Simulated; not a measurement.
# 1T-TiS2 zigzag nanoribbon, bare edges (84 atoms): cost and accuracy of settings, part 2 of 2

Aim: see how far forces and energy of 1T-TiS2 zigzag nanoribbon, bare edges (84 atoms) move when the settings change, and what each change costs. A setting counts as converged where the r.m.s. difference of forces stays under 1 % of the r.m.s. force.

Kohn-Sham DFT, PBE, PAW (set soft_2), plane waves.

The cell: 30 Ti and 54 S. Beside vacuum, support functions can miss their usual error bounds without a warning. The main run has no spin polarisation. Sampling is at Γ alone, for a cell whose periodic width is 10 Å.

So far. Step 3 (Accuracy low): Forces differ from the reference by 0.001 meV/Å r.m.s., 1.0e-4 % of their size. The change had no effect here: energy, forces and cycles are those of the reference. Step 4 (Cutoff 250 eV): Forces differ from the reference by 55 meV/Å r.m.s., 8.4 % of their size, far over a tolerance of 1 %; the energy by +417 meV/atom. The setting is coarser than the default on purpose.

## Step 5: Support functions low

The cell is solved in localised support functions.

This step: Kohn-Sham DFT, PBE, PAW (set soft_2), localised support functions (low).

The input, input.yaml:

```yaml
crystal:
  lattice:
    - [10.23, 0.0, 0.0]
    - [0.0, 38.57832, 0.0]
    - [0.0, 0.0, 14.86]
  atoms:
    [... the 84 atom lines of step 2 ...]
kpoints:
  mp_grid: { grid: [1, 1, 1] }
hamiltonian:
  xc: pbe
scf:
  occupations: { method: gaussian, width: 0.05 }
  eigensolver: { kind: { support_functions: { accuracy: low } } }
  mixing: { beta: 0.2 }
  max_iter: 150
output:
  forces: true
  populations: true
  dos:
    method: { smearing: { sigma: 0.1 } }
    de: 0.1
    projected: { site_lists: { S: [S], Ti: [Ti] } }
  eigenvalues: true
```

Run with:

```
dft run input.yaml --threads 8 --pin off --max-ram 15872MiB --backend cpu --events-out ev --progress --plain --runs-dir out
```

Numbers of over 12 decimals in the logs are rounded to 6 here.

The log of the run:

```text
Warning: scf.eigensolver.kind.support_functions: disabling space-group detection — the functions' gradient is summed over unrotated k-points, so no spatial operation reduces the k-mesh or symmetrises the density; time reversal is kept, so that k and −k are solved as one point where they differ and the mesh holds both, and exact exchange and, on two spinor components, a DFT+U term hold to it where the run has them: [...]
settings of this run that can trade accuracy for cost: scf.eigensolver.kind.support_functions; scf.eigensolver.kind.support_functions.accuracy: low [...]
[...]
Crystal: 84 atoms, lattice volume = 5864.591 Å³
Basis set: ecut = 420 eV, 114491 PW (Γ), exchange–correlation on 144×540×200 points (8 copies of the dense FFT grid, shifted against one another)
Bands: 411, of which v1, the nominal top of the filled ones, is band 342 counted from 1 (341 counted from 0)
Symmetry: 1 space group operations
k-points: 1
[...]
SCF iter   1: F=—  HF=-123805.633968 eV  |F-HF|=—  |Δ(HF+E_count)|=         —  Δρ=3.46e-2  dr2=4.16e2  ethr=1.00e-1
[...]
SCF iter  36: F=—  HF=-123793.367363 eV  |F-HF|=—  |Δ(HF+E_count)|=   8.04e-5  Δρ=1.59e-5  dr2=1.79e-5  ethr=3.46e-9  κ⁻¹=2.2e-4(r=7)
SCF iter  37: F=-123793.367623 eV  HF=-123793.367577 eV  |F-HF|=4.55e-5  |Δ(HF+E_count)|=   2.14e-4  Δρ=7.26e-6  dr2=3.97e-6  ethr=2.62e-9
SCF 1 converged in 37 iterations: F = -123793.369927 eV  dr2 = 3.97e-6
[...]
output.dos: on the support functions the solved levels are converged up to 0.965 eV from the Fermi level, so that the curves end at 0.398 eV, below the run's highest bands: a larger scf.n_extra_bands or scf.max_iter (beside forces or a stress its default or more) can extend them
SCF converged after 37 iterations
Stability not checked: this state was not tested for a lower state beside it, because the mixer in use, unlike msr1, does not test its closes by its own steps (another_mixer; see scf.mixing.algorithm and scf.lower_state_search)
Free energy (F): -123793.369927 eV
[...]
Internal energy: -123793.307630 eV  (E = F + TS)
E sigma→0 (E₀):  -123793.338779 eV
Entropy (-TS):   -0.062297 eV (-0.742 meV/atom)
Fermi energy:    -1.194532 eV
[...]
Σ components = -123793.369927   (vs F -123793.369927, Δ=0.00e0)
--- Forces (eV/Å), atoms counted from 1 ---
  atom   1  Ti    -0.15661506     2.68867051    -0.44626576
  atom   2  S     -0.11172650    -1.66056130     0.07116790
  atom   3  S      0.16365647    -1.47845363     0.61815846
  atom   4  Ti    -0.08657670     1.37561419    -0.30482855
[...]
atom  84  Ti    -0.05206562    -2.84341428     0.43213031
  max |Σ_I F_I| component: 1.24e-3 eV/Å
--- Band table (eV) ---
[...]
--- Löwdin populations: 84 sites ---
  site symbol       q [e]
     0     Ti     11.3708
     1      S      6.3701
     2      S      6.3299
[...]
83     Ti     11.3580
  spilling = 0.006746 (of n_electrons = 684.000000)
[...]
```

Run time: 3.8 min. Hardware: 8 threads of Arm Neoverse V2, shared host; peak memory 6.7 GiB.

The program notes that the band table was not solved further than the SCF left it and it switched symmetry off. Further notices: vacuum switching off with vacuum.

Keys that differ from the reference: support_functions.accuracy = "low", scf.max_iter = 150 and scf.mixing.beta = 0.2.

Forces differ from the reference by 0.41 meV/Å r.m.s., 0.064 % of their size, well within a tolerance of 1 %; the energy by -0.66 meV/atom. It took 3.8 min and 37 cycles; the reference's time can't be set against it, since the two runs asked for unlike analyses.

## Step 6: Cost against change

Each row is set against the plane-wave reference (Kohn-Sham DFT, PBE, PAW (set soft_2), plane waves; r.m.s. force component 0.651 eV/Å). Energies are set beside the reference only for runs with its functional, potentials and electron count. Times are for 8 threads of Arm Neoverse V2, shared host. The reference's time includes grids, which some other runs skip.

| run | Δ force, r.m.s. (meV/Å) | share of r.m.s. force (%) | Δ energy (meV/atom) | cycles | time | host memory (GiB) |
| --- | --- | --- | --- | --- | --- | --- |
| reference | - | - | - | 14 | 53 s | 6.7 |
| accuracy low | 0.001 | 1.0e-4 | 0 | 14 | 53 s | 6.6 |
| cutoff 250 eV | 55.0 | 8.45 | 417 | 15 | 27 s | 3.3 |
| support functions low | 0.415 | 0.0638 | -0.660 | 37 | 3.8 min | 6.7 |

## Step 7: What the reference run shows

With the settings judged, the reference run is read for its physics.

Neighbours are counted within 2.88 Å (S-Ti).

Length of the force by element and coordination:

| element | coordination | atoms | mean length of the force (eV/Å) | spread | least | most |
| --- | --- | --- | --- | --- | --- | --- |
| S | all | 54 | 0.668 | 0.608 | 0.0847 | 1.97 |
| Ti | all | 30 | 1.05 | 0.995 | 0.169 | 3.07 |
| Ti | 3 | 6 | 2.91 | 0.127 | 2.73 | 3.07 |
| Ti | 6 | 24 | 0.581 | 0.382 | 0.169 | 1.41 |

Löwdin charges by element and coordination (they lack the spilled electrons, 0.055 e an atom on average):

```csv
element,coordination,atoms,mean charge (e),spread,least,most
S,all,54,-0.335,0.0197,-0.381,-0.299
Ti,all,30,0.757,0.0605,0.629,0.817
Ti,3,6,0.640,0.0054,0.629,0.647
Ti,6,24,0.786,0.0176,0.751,0.817
```

Density of states as counts of states in windows of 0.5 eV (from the Fermi level), total and the larger projections:

| from (eV) | to (eV) | total | S p | Ti d |
| --- | --- | --- | --- | --- |
| -10 | -5.5 | 0.0 | 0.0 | 0.0 |
| -5.5 | -5 | 3.5 | 2.3 | 0.6 |
| -5 | -4.5 | 27.7 | 19.1 | 5.1 |
| -4.5 | -4 | 50.2 | 37.7 | 8.6 |
| -4 | -3.5 | 35.2 | 25.9 | 5.5 |
| -3.5 | -3 | 39.9 | 28.3 | 10.1 |
| -3 | -2.5 | 64.8 | 42.2 | 20.6 |
| -2.5 | -2 | 30.3 | 22.7 | 6.2 |
| -2 | -1.5 | 33.6 | 27.9 | 4.3 |
| -1.5 | -1 | 29.4 | 25.9 | 2.7 |
| -1 | -0.5 | 5.3 | 4.1 | 1.1 |
| -0.5 | 0 | 16.1 | 4.0 | 10.5 |
| 0 | 0.5 | 40.9 | 4.8 | 32.0 |
| 0.5 | 1 | 33.4 | 5.4 | 26.0 |

Between -26 and -10 eV lie 108 more states.

The stored curve holds about 444 of the 684 electrons; the rest, give or take the few that broadening carries across the Fermi level, lie in deeper levels below its range.

The levels nearest the highest filled one (over half full), pooled over k-points and spins:

```csv
level less the highest filled one (eV),occupation
-0.0317,1.98
-0.0236,1.96
-0.0216,1.96
-0.0188,1.95
-0.0072,1.89
0,1.83
0.0913,0.233
0.105,0.113
0.120,0.046
0.127,0.028
0.134,0.016
0.165,0.001
```

Valence density in the ab plane at fractional z = 0.498, with atoms of Ti within 0.2 Å of it. It is the smooth field of the valence electrons, not physical close to the nuclei.

Ten even steps from '_' (0.00 × 1e0 e/Å³) to '@' (6.13 × 1e0 e/Å³), each cell a mean:
```
__________________________________________________________
__________________________________________________________
__________________________________________________________
______==%%%%==__________..++@@##::__________::##@@**..____
__________________________________________________________
@@++..__________==@@%%--__________..**@@##::__________::%%
__________________________________________________________
______--%%%%==__________..==@@##--__________::##@@**..____
::..____________..::::______________..::..______________::
##==..__________--####::__________..++##++..__________::**
______..====::____________::==--..__________..--==--______
______..==++::____________--++==..__________..==++--..____
##==..__________::****--__________..==##++::__________::**
::..____________..::::..____________..--::______________::
______--%%@@==..________..++%%##::__________::##@@++..____
__________..________________....________________..________
@@++..__________--@@@@==__________..**@@##::__________::%%
__________________________________________________________
______::%%@@++..________..++@@%%--__________..**@@**..____
::..____________..::..______________..::..______________..
%%==..__________==##**::__________..++%%**::__________::**
__________________________________________________________
__________________________________________________________
__________________________________________________________
```
Columns run along a (10.2 Å), rows up along b (38.6 Å). Atoms in or near the plane, at fractional coordinates: Ti at (0.00, 0.16), Ti at (0.17, 0.23), Ti at (0.00, 0.31), Ti at (0.17, 0.39), Ti at (0.00, 0.46), Ti at (0.17, 0.54), Ti at (0.00, 0.62), Ti at (0.16, 0.69), Ti at (0.00, 0.77), Ti at (0.16, 0.84), Ti at (0.33, 0.16), Ti at (0.50, 0.23), Ti at (0.34, 0.31), Ti at (0.50, 0.38) and more.

Electrostatic potential energy in the ab plane at fractional z = 0.498, with atoms of Ti within 0.2 Å of it. With pseudopotentials it is smooth inside the atoms' cores, unlike the true potential.

Ten even steps from '_' (-37 eV) to '@' (2 eV), each cell a mean:
```
@@@@@@@@@@@@@@@@@@@@@@@@@@@@@@@@@@@@@@@@@@@@@@@@@@@@@@@@@@
@@@@@@@@@@@@@@@@@@@@@@@@@@@@@@@@@@@@@@@@@@@@@@@@@@@@@@@@@@
@@@@@@@@@@@@@@@@@@@@@@@@@@@@@@@@@@@@@@@@@@@@@@@@@@@@@@@@@@
@@%%**::____::**%%@@@@%%++..__..--##@@@@@@##==..__..==%%@@
%%%%%%%%####%%%%%%%%%%%%%%######%%%%%%%%%%%%%%######%%%%%%
__..++%%@@@@%%++..____::**%%@@@@%%==..____--##@@@@%%**::__
%%%%%%%%####%%%%%%%%%%%%%%######%%%%%%%%%%%%%%####%%%%%%%%
@@%%**::____::**%%@@@@%%++::__..--**%%@@@@##--..__..==%%@@
++**##%%@@@@@@%%**++**##%%@@@@@@%%##**++**##%%@@@@@@%%##**
::--++%%@@@@%%**--::::--##@@@@@@%%++::::::==##@@@@@@##==::
@@@@##++====++##%%@@@@%%##++====**%%@@@@@@%%**======**%%@@
@@@@##++----==##%%@@@@%%**==----++##@@@@@@%%++==--==**%%@@
::--++%%@@@@%%##==::::==**%%@@@@%%++--::::==##@@@@@@##==::
++**##%%@@@@@@%%**++++**%%@@@@@@@@##**++++##%%@@@@@@%%##++
@@@@**--..__::++%%@@@@%%++::....--##@@@@@@##--..__..==%%@@
%%%%%%%%######%%%%%%%%%%%%##**##%%%%%%%%%%%%%%######%%%%%%
__..==%%@@@@%%**::____..++%%@@@@%%==..____--##@@@@@@##--__
%%%%%%%%####%%%%%%%%%%%%%%%%####%%%%%%%%%%%%%%%%####%%%%%%
@@%%**--____..++%%@@@@%%++..____::**%%@@@@##==..__..==##@@
++**%%%%@@@@%%%%**++**##%%@@@@@@%%%%******##%%@@@@@@%%##**
..::++%%@@@@%%**--..::--##@@@@@@%%++::..::==##@@@@@@##==::
@@@@@@@@@@@@@@@@@@@@@@@@@@@@@@@@@@@@@@@@@@@@@@@@@@@@@@@@@@
@@@@@@@@@@@@@@@@@@@@@@@@@@@@@@@@@@@@@@@@@@@@@@@@@@@@@@@@@@
@@@@@@@@@@@@@@@@@@@@@@@@@@@@@@@@@@@@@@@@@@@@@@@@@@@@@@@@@@
```
Columns run along a (10.2 Å; values clipped at the 3rd and 97th percentile), rows up along b (38.6 Å). Atoms in or near the plane, at fractional coordinates: Ti at (0.00, 0.16), Ti at (0.17, 0.23), Ti at (0.00, 0.31), Ti at (0.17, 0.39), Ti at (0.00, 0.46), Ti at (0.17, 0.54), Ti at (0.00, 0.62), Ti at (0.16, 0.69), Ti at (0.00, 0.77), Ti at (0.16, 0.84), Ti at (0.33, 0.16), Ti at (0.50, 0.23), Ti at (0.34, 0.31), Ti at (0.50, 0.38) and more.

Forces differ by site in this geometry: Ti atoms with 3 neighbours bear 2.9 eV/Å on average, against 0.58 eV/Å for those with 6. Mean Löwdin charges: S -0.34, Ti +0.76 e (they miss 0.67 % of the electrons, so they add up to more than the cell's charge). Within 0.4 eV of the Fermi level the largest share is Ti d (77 % of the projected weight).

## Step 8: Local order

These statistics describe the geometry on which the runs were made.

Normalised to the volume that the atoms fill. Pair distribution functions g(r), in bins of 0.2 Å:

```
r (Å)  total   S-S  S-Ti  Ti-Ti
 2.30   0.52  0.00  1.14   0.00
 2.50   3.95  0.00  8.61   0.00
 2.70   0.00  0.00  0.00   0.00
 2.90   0.00  0.00  0.00   0.00
 3.10   0.00  0.00  0.00   0.00
 3.30   1.21  1.84  0.00   3.48
 3.50   3.13  5.80  0.00   5.75
 3.70   0.00  0.00  0.00   0.00
 3.90   0.00  0.00  0.00   0.00
 4.10   0.88  0.00  1.92   0.00
 4.30   0.56  0.00  1.24   0.00
 4.50   0.00  0.00  0.00   0.00
 4.70   0.01  0.02  0.00   0.00
 4.90   0.49  1.18  0.00   0.00
 5.10   0.00  0.00  0.00   0.00
 5.30   0.81  0.00  1.77   0.00
 5.50   0.86  0.00  1.88   0.00
 5.70   0.00  0.00  0.00   0.00
 5.90   1.67  3.15  0.00   2.85
 6.10   0.01  0.02  0.00   0.00
 6.30   0.00  0.00  0.00   0.00
 6.50   0.00  0.00  0.00   0.00
 6.70   0.20  0.32  0.00   0.50
 6.90   0.56  0.85  0.00   1.65
 7.10   0.05  0.00  0.12   0.00
 7.30   0.84  0.00  1.83   0.00
 7.50   0.01  0.03  0.00   0.00
 7.70   0.36  0.86  0.00   0.00
```

Bonds by pair of elements; cutoffs follow the first minimum of g(r), held within bounds set by covalent radii, and pairs that aren't listed don't count as bonded:

```csv
pair A-B,cutoff (Å),bonds,mean length (Å),spread (Å),shortest (Å),B about A,A about B
S-Ti,2.88,162,2.43,0.026,2.37,3,5.4
```

How many atoms have how many bonded neighbours:

```csv
element,mean,3,6
S,3,54,0
Ti,5.4,6,24
```

Bond angles (no mean is given where the spread exceeds 20°):

```csv
angle,count,mean (°),spread (°)
S-Ti-S,378,-,-
Ti-S-Ti,162,89,0.8
```

Bond length by coordination (bonds to H left out):

```
element  coordination  atoms  mean bond length (Å)
     Ti             3      6                  2.43
     Ti             6     24                  2.43
```

For some of the pairs, g(r) has its first main peak near 3.43 Å (S-S), 2.43 Å (S-Ti) and 3.41 Å (Ti-Ti). With the cutoffs above, all S atoms have 3 and 80 % of Ti atoms have 6 bonded neighbours.

A closer look about Ti28, which has 3 bonded neighbours where the commonest count for Ti is 6: 17 atoms, nearest first, numbered in the order of the input, with positions taken from that point.

```
atom      x      y      z  distance (Å)  bonds  Löwdin charge (e)     Fx     Fy  Fz (eV/Å)
Ti28   0.00   0.00   0.00          0.00      3               0.65   0.17  -2.91       0.47
 S26  -1.68  -0.95   1.44          2.41      3              -0.34   0.00   1.47      -0.73
 S27   0.01  -1.99  -1.42          2.45      3              -0.38   0.14   1.76       0.25
 S54   1.71  -0.97   1.45          2.45      3              -0.36   0.08   1.67      -0.97
Ti25  -1.68  -2.93   0.02          3.38      6               0.77   0.00  -1.22      -0.19
Ti84  -3.38   0.01   0.02          3.38      3               0.64  -0.05  -2.84       0.43
Ti53   1.74  -2.96   0.04          3.43      6               0.76  -0.04  -0.88      -0.40
Ti56   3.44   0.00  -0.02          3.44      3               0.64   0.02  -3.00       0.69
 S83  -3.38  -1.94  -1.44          4.15      3              -0.38   0.03   1.59       0.28
 S23   0.04  -3.96   1.41          4.20      3              -0.32  -0.18   0.33       0.38
 S55   3.45  -1.97  -1.42          4.22      3              -0.38  -0.11   1.72       0.22
 S82  -5.06  -0.97   1.45          5.35      3              -0.36  -0.18   1.56      -1.00
 S24  -1.66  -4.94  -1.42          5.40      3              -0.34  -0.11   0.55       0.06
 S52   1.75  -4.91  -1.42          5.40      3              -0.33  -0.01   0.38       0.12
 S79  -3.40  -3.96   1.42          5.41      3              -0.33   0.11   0.42       0.24
 S51   3.45  -3.94   1.41          5.43      3              -0.32   0.03   0.38       0.36
 S82   5.17  -0.97   1.45          5.46      3              -0.36  -0.18   1.56      -1.00
```

The column of bonds counts only the pairs S-Ti within 2.88 Å; other neighbours, such as metal atoms beside each other in a compound, aren't counted, and periodic images can show an atom twice.

## Step 9: Results

```
free energy per atom        : -1473.7299 eV/atom
r.m.s. force component      : 0.6509 eV/Å
wall time of the 4 DFT runs : 6 min
```

What this shows: No finished run tests a higher cutoff or a denser k-mesh on its own, so convergence there is open, and in a cell without a clear gap sampling can be the largest error. Of the numerical variants, support functions low (0.064 %) stays within 1 % of the reference; cutoff 250 eV (8.4 %) lies over 1 %. Accuracy low had no effect here: forces stay within 0.002 meV/Å and the energy within 0.002 meV/atom. At 84 atoms the run with support functions low takes roughly 4.3 times the time of plane waves (whose run also made extra analyses, so the like-for-like ratio is larger), in 37 SCF cycles against 14. Differences between support functions and plane waves include what basis error the plane-wave run still has.

Counting bands leaves a spacing of only 0.091 eV (at Γ alone), which the smearing bridges: 7 levels are partly filled by over 2 %, so a gap, if any, is small at this level. Forces differ by site in this geometry: Ti atoms with 3 neighbours bear 2.9 eV/Å on average, against 0.58 eV/Å for those with 6. With the cutoffs above, all S atoms have 3 and 80 % of Ti atoms have 6 bonded neighbours.

**Limits.** The geometry was built by rule, was displaced at random and isn't relaxed at this level: its force components are 0.65 eV/Å r.m.s.

[Logs are printed without paths, hosts, clocks, repeated set-up lines and the standing remarks that a program may print on its own settings, such as how far it seeks lower states.]

[Hosts, paths, dates, database ids (printed as entryN), source tags and the programs' standing remarks are cut or masked in the printed files.]
